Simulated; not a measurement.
# free-standing triangular Cr monolayer: which magnetic order is lowest

Does free-standing triangular Cr monolayer prefer parallel or opposed moments?

Main program and level: unnamed code; PBE; plane-wave spin-polarised DFT, collinear, PAW, relaxation of atoms; PAW set soft_1.

Report form: the programs' logs are mostly left out.

## (1) The structure

The cell holds 1 atom: 1 Cr. Cell: a = 2.432 Å, b = 2.432 Å, c = 14.000 Å, α = 90.0°, β = 90.0°, γ = 120.0°. model lattice. Vacuum lies along c.

## (2) A first, coarse relaxation

Input file input.yaml:

```yaml
crystal:
  lattice:
    - [2.432, 0.0, 0.0]
    - [-1.216, 2.106174, 0.0]
    - [0.0, 0.0, 14.0]
  atoms:
    - { symbol: Cr, position: [0.0, 0.0, 0.5], spin: 2.5 }
magnetization:
  spin_polarized: true
kpoints:
  mp_grid: { grid: [10, 10, 1] }
hamiltonian:
  xc: pbe
  pseudopotentials: { kind: paw, paw: { folder: soft_1 } }
scf:
  occupations: { method: fermi_dirac, width: 0.1 }
  lower_state_search: "off"
relax:
  adjacent_minimum: "off"
  f_tol: 0.05
  max_steps: 40
```

Launch:

```
dft run input.yaml --threads 4 --pin off --max-ram 8192MiB --backend cpu --events-out ev --progress --plain --runs-dir out
```

Run time: 2.1 s. Hardware: 4 threads of Arm Neoverse V1, shared host; peak memory 0.3 GiB; 5.6 s of CPU time.

The forces vanish from the start, and no atom moves.

## (3) Relaxation

input.yaml, the sections that differ from step 2:

```yaml
crystal:
  lattice:
    - [2.43200013, 0.0, 0.0]
    - [-1.21600006, 2.10617389, 0.0]
    - [0.0, 0.0, 14.0]
  atoms:
    - { symbol: Cr, position: [0.0, 0.0, 0.5], spin: 2.5 }
kpoints:
  mp_grid: { grid: [16, 16, 1] }
relax:
  adjacent_minimum: "off"
  f_tol: 0.01
  max_steps: 60
# magnetization, hamiltonian, scf: as in step 2
```

Wall time 2.3 s (4 threads); peak memory 0.33 GiB.

The forces vanish from the start, and no atom moves.

## (4) Order 1, typed as ferro +

The first start has every moment pointing the same way.

Changes to input.yaml since step 3:

```diff
@@ -17,5 +17,6 @@
   lower_state_search: "off"
-relax:
-  adjacent_minimum: "off"
-  f_tol: 0.01
-  max_steps: 60
+checkpoint:
+  write: ground.run
+  compress: false
+  write_wavefunctions: false
+  write_every: 100000
```

Wall time 2 s (4 threads); peak memory 0.3 GiB; 6.9 s of CPU time.

The site moment vanishes on all atoms.

The run ends non-magnetic by the rule used here (no moment over 0.15 μB; the largest is 0.000).

## (5) Start 2: antiferro q=(0,1/2,0) +−

Wavevectors q are in fractions of the reciprocal vectors of the first cell as typed.

Now an order with opposed moments, at the same cutoff and smearing.

This order needs a doubled cell of 2 atoms.

input.yaml, the sections that differ from step 4:

```yaml
crystal:
  lattice:
    - [2.43200013, 0.0, 0.0]
    - [-2.43200012, 4.21234778, 0.0]
    - [0.0, 0.0, 14.0]
  atoms:
    - { symbol: Cr, position: [0.0, 0.0, 0.5], spin: 2.5 }
    - { symbol: Cr, position: [0.0, 0.5, 0.5], spin: -2.5 }
kpoints:
  mp_grid: { grid: [16, 8, 1] }
output:
  write_density: true
  write_potential: true
  elf: true
  volumetric_format: npy
# magnetization, hamiltonian, scf, checkpoint: as in step 4
```

It took 5.4 s on 4 threads; peak memory 0.57 GiB.

Site moment by atom:

```
atom  site moment (μB)
 Cr1              2.22
 Cr2             -2.22
```

The run ends antiferromagnetic, with moments up to 2.22 μB, 155 meV an atom below the first run in free energy.

## (6) Ranking

Lowest of the starts tried; no proof of the ground state; «order kept» is no where a typed moment turned over or fell under 0.15 μB. Ranking, by row:

```
             typed order        final state  order kept  energy over the lowest (meV an atom)  energy (meV a magnetic atom)  largest moment (μB)  net moment (μB a cell)  atoms
antiferro q=(0,1/2,0) +-  antiferromagnetic         yes                                     0                             0                2.221                       0      2
                 ferro +       non-magnetic          no                                   155                           155                    0                       0      1
```

## (7) Outcome

* lowest state found: antiferromagnetic (typed antiferro q=(0,1/2,0) +−)
* largest site moment in that state: 2.22 μB
* net moment a cell in that state: 0 μB
* next state: non-magnetic, 155 meV a magnetic atom higher

**Reading.** Of the runs that finished, the antiferromagnetic state from the start «antiferro q=(0,1/2,0) +−» lies lowest, with moments up to 2.22 μB, 155 meV a magnetic atom below the next, a non-magnetic state. That difference is the free energy gained by forming the moments at this smearing; at zero width it is larger. 1 of 2 starts lost or turned typed moments, so their energies belong to the state reached, not the one typed. A coupling run on the lowest state with moments reads a negative rotation (-186 meV a cell at q = (0.36, -0.36, 0.00) of its cell, a point of a coarse mesh), so another order, collinear or not, may lie lower; for orders in the ranking the self-consistent energies outweigh this reading.

What this leaves open: Only free energies at a smearing of 0.1 eV are compared; with states at the Fermi level the differences shift at zero width. Only 2 distinct collinear end states were compared; further patterns, canted and longer-period orders are not in the ranking. The program's own search for lower states was off in the run that this rests on.

[Logs and program files are shortened in this print: banners, set-up blocks, solver, clock and traceback lines can be left out without a mark of their own.]

[Logs are printed without paths, hosts, clocks, repeated set-up lines and the standing remarks that a program may print on its own settings, such as how far it seeks lower states.]

[Hosts, paths, dates, database ids (printed as entryN), source tags and the programs' standing remarks are cut or masked in the printed files.]

[Where a cell is said to come from a database of computed structures, the database is the Materials Project.]
